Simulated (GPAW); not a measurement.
## Dielectric function and optical constants of ZnO (zincite)

Aim: the dielectric function of ZnO (zincite), and the optical constants that follow from it.

Calculated with GPAW 26.7.0; DFT, PBE, plane-wave PAW (GPAW data sets), scalar-relativistic, RPA, optical limit.

### Step 1. The structure

The structure is hexagonal, space group P6_3mc (No. 186). The conventional cell has a = 3.249 Å, b = 3.249 Å, c = 5.206 Å, α = 90.00°, β = 90.00°, γ = 120.00°. Nearest to Zn lie 4 O at 1.97 to 1.98 Å. Nearest to O lie 4 Zn at 1.97 to 1.98 Å. Farther neighbours and most contacts between anions are not listed.

### Step 2. Ground state

First the ground state: is it a metal or has it a gap?

This step: DFT, PBE, plane-wave PAW (GPAW data sets), scalar-relativistic, ground state (GPAW 26.7.0).

File gs.py:

```python
from ase import Atoms
from ase.dft.bandgap import bandgap
from gpaw import GPAW, PW, FermiDirac

atoms = Atoms(['Zn', 'Zn', 'O', 'O'],
              cell=[[3.249308000000, 0.000000000000, 0.000000000000],
                    [-1.624654000000, 2.813983272700, 0.000000000000],
                    [0.000000000000, 0.000000000000, 5.205709000000]],
              scaled_positions=[[0.666666666700, 0.333333333300, 0.000000000000],
                                [0.333333333300, 0.666666666700, 0.500000000000],
                                [0.333333333300, 0.666666666700, 0.879010000000],
                                [0.666666666700, 0.333333333300, 0.379010000000]],
              pbc=[True, True, True])
atoms.calc = GPAW(mode=PW(550), xc='PBE', kpts={'size': (9, 9, 5), 'gamma': True},
                  occupations=FermiDirac(0.05), maxiter=150, txt='gs.txt')
print('energy (eV)', atoms.get_potential_energy())
print('Fermi level (eV)', atoms.calc.get_fermi_level())
print('valence electrons', atoms.calc.get_number_of_electrons())
print('gap (eV)', bandgap(atoms.calc, output=None)[0])
print('direct gap (eV)', bandgap(atoms.calc, direct=True, output=None)[0])
atoms.calc.write('gs.gpw')
```

Launch:

```sh
$ OMP_NUM_THREADS=1 python gs.py
```

Numbers of over 12 decimals in the logs are rounded to 6 here.

Log:

```text
__  _  _
 | _ |_)|_||  |
 |__||  | ||/\| - 26.7.0

Versions:
  Python: 3.12.14
  ASE:    3.29.0
  Numpy:  2.5.5
  Scipy:  1.18.1
  Libxc:  7.0.0

Input parameters:
  mode=PW(ecut=550.0),
  kpts=MonkhorstPack(size=(9, 9, 5), gamma=True),
  maxiter=150,
  occupations=Occupations(name='fermi-dirac', width=0.05, fixmagmom=False),
  xc=XC(name='PBE')

Diagonalizing LCAO Hamiltonian
Converting LCAO to pw mode

        O

        Zn

           O

           Zn

Atoms  # Å, Bohr magnetons
|   | symbol |         x |        y |        z |    initial magnetic moments |
| 0 |     Zn |  1.624654 | 0.937994 | 0.000000 | ( 0.0000,  0.0000,  0.0000) |
| 1 |     Zn | -0.000000 | 1.875989 | 2.602854 | ( 0.0000,  0.0000,  0.0000) |
| 2 |      O | -0.000000 | 1.875989 | 4.575870 | ( 0.0000,  0.0000,  0.0000) |
| 3 |      O |  1.624654 | 0.937994 | 1.973016 | ( 0.0000,  0.0000,  0.0000) |

Unit cell  # Å
| periodic |         x |        y |        z |  lengths |     angles |
|      yes |  3.249308 | 0.000000 | 0.000000 | 3.249308 |  90.000000 |
|      yes | -1.624654 | 2.813983 | 0.000000 | 3.249308 |  90.000000 |
|      yes |  0.000000 | 0.000000 | 5.205709 | 5.205709 | 120.000000 |

Number of symmetries: 6
Symmetry operations  # r_c * U_cc + t_c -> r_c
|   | kind |            matrix            |
| 0 |  σ   |  1, 1, 0,  0,-1, 0,  0, 0, 1 |
| 1 |  E   |  1, 0, 0,  0, 1, 0,  0, 0, 1 |
| 2 |  C3  |  0, 1, 0, -1,-1, 0,  0, 0, 1 |
| 3 |  σ   |  0,-1, 0, -1, 0, 0,  0, 0, 1 |
| 4 |  σ   | -1, 0, 0,  1, 1, 0,  0, 0, 1 |
| 5 |  C3  | -1,-1, 0,  1, 0, 0,  0, 0, 1 |

BZ-sampling:
  Number of BZ points: 405
  Number of IBZ points: 50

  Monkhorst-Pack size: [9, 9, 5]
  Monkhorst-Pack shift: [0, 0, 0]

K-points  # in reciprocal-cell coordinates
|     |                                coordinates |     weight |
|   0 | (  0.00000000,   0.00000000,   0.00000000) | 0.00246914 |
|   1 | (  0.00000000,   0.00000000,   0.20000000) | 0.00493827 |
|   2 | (  0.00000000,   0.00000000,   0.40000000) | 0.00493827 |
|   3 | (  0.11111111,   0.00000000,  -0.40000000) | 0.01481481 |
|   4 | (  0.11111111,   0.00000000,  -0.20000000) | 0.01481481 |
|   5 | (  0.11111111,   0.00000000,   0.00000000) | 0.01481481 |
|   6 | (  0.11111111,   0.00000000,   0.20000000) | 0.01481481 |
|   7 | (  0.11111111,   0.00000000,   0.40000000) | 0.01481481 |
|   8 | (  0.22222222,  -0.11111111,   0.00000000) | 0.01481481 |
|   9 | (  0.22222222,  -0.11111111,   0.20000000) | 0.02962963 |
| ... |                                            |            |
|  49 | (  0.44444444,   0.44444444,   0.40000000) | 0.02962963 |

Plane wave coefficients: 1412
Cutoff: 550.0 eV

Spin-components: 1 (collinear spins)
Bands:           26
Projectors:      22
Spin-degeneracy: 2
Datatype:        complex128

Parallelization:
  kpt:    1
  domain: 1
  band:   1

Density:
  Valence electrons: 36.0
  Components: 1
  Grid points: [18 18 30]
  Charge: 0.0  # |e|

Potential:
  Grid points: [18 18 30]

species:
  Zn:
    name:    Zinc
    id:
    Z:       30.0
    valence: 12
    core:    18
    charge:  0.0  # [|e|]
    compensation charges:
      type: gauss
      rc: 0.37  # [Å]
      lmax: 2
    cutoffs:
      filter: 2.14  # [Å]
      core: 2.28  # [Å]
    projectors
    | kind |    occ | energy [eV] | rcut [Å] |
    |   4s |  2.000 |      -5.977 |    1.286 |
    |   4p |  0.000 |      -1.117 |    1.270 |
    |   3d | 10.000 |     -10.142 |    1.180 |
    |    s |        |      21.234 |    1.286 |
    |    p |        |      26.095 |    1.270 |
    |    d |        |      17.070 |    1.180 |

    Using partial waves for Zn as LCAO basis

  O:
    name:    Oxygen
    id:
    Z:       8.0
    valence: 6
    core:    2
    charge:  0.0  # [|e|]
    compensation charges:
      type: gauss
      rc: 0.21  # [Å]
      lmax: 2
    cutoffs:
      filter: 1.17  # [Å]
      core: 0.83  # [Å]
    projectors
    | kind |    occ | energy [eV] | rcut [Å] |
    |   2s |  2.000 |     -23.961 |    0.688 |
    |   2p |  4.000 |      -9.029 |    0.598 |
    |    s |        |       3.251 |    0.688 |
    |    p |        |      18.182 |    0.598 |
    |    d |        |       0.000 |    0.619 |

    Using partial waves for O as LCAO basis

Reference energy: -101804.357908  # eV

eigensolver:
  PPCG
  Converge bands: occupied
  niter=2

density mixing:
  MSR1-Mixer
  Pratt-step length: 0.05
  Maximum mixing coefficient: 0.75
  Old densities: 10
  SVD Regularization: 0.005
  Good broyden scale: 1.0
  Trust region scale: 1.0
  Backstep threshold: 4.0
  History deletion threshold: 6.0
  Fourier metric: weight=20.0, sigma=0.015

occupation numbers:
  Fermi-Dirac:
    width: 0.0500  # eV

poisson solver:
  ecut: 4400.0  # eV

xc functional:
  name: PBE with 2 nearest neighbor stencil

convergence criteria:
- Maximum [total energy] change in last 3 cyles: 0.0005 eV / valence electron
- Maximum integral of absolute [dens]ity change: 0.0001 electrons / valence electron
- Maximum integral of absolute [eigenst]ate change: 4e-08 eV^2 / valence electron
maximum number of iterations: 150

SCF iterations
|iter     |      energy | eigst |  dens |
|iter:   1||  -21.121531 | +0.32 |       |
|iter:   2||  -20.249318 | -1.30 | -0.99 |
|iter:   3||  -18.094881 | -0.34 | -1.04 |
|iter:   4||  -18.089413 | -2.88 | -1.63 |
|iter:   5||  -18.093199c| -2.39 | -1.88 |
|iter:   6||  -18.093316c| -4.23 | -2.96 |
|iter:   7||  -18.093449c| -5.18 | -3.29 |
|iter:   8||  -18.093478c| -5.59 | -3.63 |
|iter:   9||  -18.093479c| -7.27 | -4.81c|
|iter:  10||  -18.093479c| -8.25c| -5.11c|

Converged in 10 steps
SCF loop duration: 32.183 s (3.218 s/step)
Energy contributions relative to reference atoms: (reference = -101804.357908)

Energy contributions:
  Kinetic:          40.553440
  Coulomb:         -34.767518
  Zero:              0.153512
  External:          0.000000
  Xc:              -24.032910
  Entropy:          -0.000004
  Spinorbit:         0.000000
  ----------------------------
  Free energy:     -18.093481
  Extrapolated:    -18.093479

dipole moment: (-0.000000, 0.000001, -8.242907)  # |e|*Ang

Fermi level: 4.352
Eigenvalues  # (at kpt = [0.000, 0.000, 0.000])
| band index |      eig [eV] | occ [0-2] |
|          0 |       -14.155 |     2.000 |
|        ... |               |           |
|         10 |        -0.364 |     2.000 |
|         11 |        -0.364 |     2.000 |
|         12 |        -0.099 |     2.000 |
|         13 |         3.114 |     2.000 |
|         14 |         3.114 |     2.000 |
|         15 |         3.851 |     2.000 |
|         16 |         3.919 |     2.000 |
|         17 |         3.919 |     2.000 |
|         18 |         4.703 |     0.002 |
|         19 |         9.128 |     0.000 |
|         20 |        12.178 |     0.000 |
|         21 |        16.769 |     0.000 |
|         22 |        16.769 |     0.000 |
|         23 |        18.029 |     0.000 |
|         24 |        18.040 |     0.000 |
|         25 |        18.040 |     0.000 |

Gap: 0.784 eV
Transition (v -> c):
  (s=0, k=0, n=17, [0.00, 0.00, 0.00]) -> (s=0, k=0, n=18, [0.00, 0.00, 0.00])
No difference between direct/indirect transitions

--- standard output ---
energy (eV) -18.093479
Fermi level (eV) 4.351740
valence electrons 36.0
gap (eV) 0.783747
direct gap (eV) 0.783747
```

Wall time 35 s (1 thread of Arm Neoverse V2, shared host); peak memory 0.18 GiB.

This step gave:

```
energy                 : -18.09 eV
Fermi energy           : 4.352 eV
gap on the k-mesh      : 0.7837 eV
direct gap on the mesh : 0.7837 eV
electrons              : 36
```

There is a gap, 0.78 eV on this mesh (points off the mesh can give less), so no carriers' term is needed.

### Step 3. Bands for the response

At the fixed density, many empty bands are solved on the mesh of the response, since the spectrum sums over them.

This step: DFT, PBE, plane-wave PAW (GPAW data sets), scalar-relativistic, bands at fixed density (GPAW 26.7.0).

File nscf.py:

```python
from ase.dft.bandgap import bandgap
from gpaw import GPAW, FermiDirac

calc = GPAW('gs.gpw').fixed_density(kpts={'size': (12, 12, 7), 'gamma': True}, nbands=52, convergence={'bands': 46},
                                    occupations=FermiDirac(0.001), txt='nscf.txt')
print('gap (eV)', bandgap(calc, output=None)[0])
print('direct gap (eV)', bandgap(calc, direct=True, output=None)[0])
print('top band over the Fermi level (eV)', min(calc.get_eigenvalues(kpt=k)[45] for k in range(len(calc.get_ibz_k_points()))) - calc.get_fermi_level())
calc.write('full.gpw', mode='all')
```

Launch:

```sh
$ OMP_NUM_THREADS=1 python nscf.py
```

Log:

```text
Diagonalizing LCAO Hamiltonian
Converting LCAO to pw mode
convergence criteria:
- Maximum integral of absolute [eigenst]ate change: 4e-08 eV^2 / valence electron
maximum number of iterations: 150

SCF iterations
|iter     |      energy | eigst |  dens |
|iter:   1||             | +3.72 |       |
|iter:   2||             | +2.60 |       |
|iter:   3||             | +1.96 |       |
|iter:   4||             | +1.13 |       |
|iter:   5||             | +0.33 |       |
|iter:   6||             | -0.47 |       |
|iter:   7||             | -1.20 |       |
|iter:   8||             | -1.94 |       |
|iter:   9||             | -2.63 |       |
|iter:  10||             | -3.33 |       |
|iter:  11||             | -3.99 |       |
|iter:  12||             | -4.68 |       |
|iter:  13||             | -5.32 |       |
|iter:  14||             | -6.01 |       |
|iter:  15||             | -6.63 |       |
|iter:  16||             | -7.25 |       |
|iter:  17||             | -7.89c|       |
SCF steps: 17
  __  _  _
 | _ |_)|_||  |
 |__||  | ||/\| - 26.7.0

Versions:
  Python: 3.12.14
  ASE:    3.29.0
  Numpy:  2.5.5
  Scipy:  1.18.1
  Libxc:  7.0.0

Input parameters:
  mode=PW(ecut=550.0),
  convergence={'bands': 46},
  gpts=array([18, 18, 30]),
  kpts=MonkhorstPack(size=(12, 12, 7), gamma=True),
  maxiter=150,
  nbands=52,
  occupations=Occupations(name='fermi-dirac', width=0.001, fixmagmom=False),
  parallel={},
  xc=XC(name='PBE')

--- standard output ---
gap (eV) 0.783747
direct gap (eV) 0.783747
top band over the Fermi level (eV) 33.418949
```

Elapsed: 3.6 min, on 1 thread; peak memory 0.32 GiB.

(Continued in part 2 of 2.)

[Machine, clock and banner lines and Python warnings are left out of the logs.]

[Logs are printed without paths, hosts, clocks, repeated set-up lines and the standing remarks that a program may print on its own settings, such as how far it seeks lower states.]

[Hosts, paths, dates, database ids (printed as entryN), source tags and the programs' standing remarks are cut or masked in the printed files.]
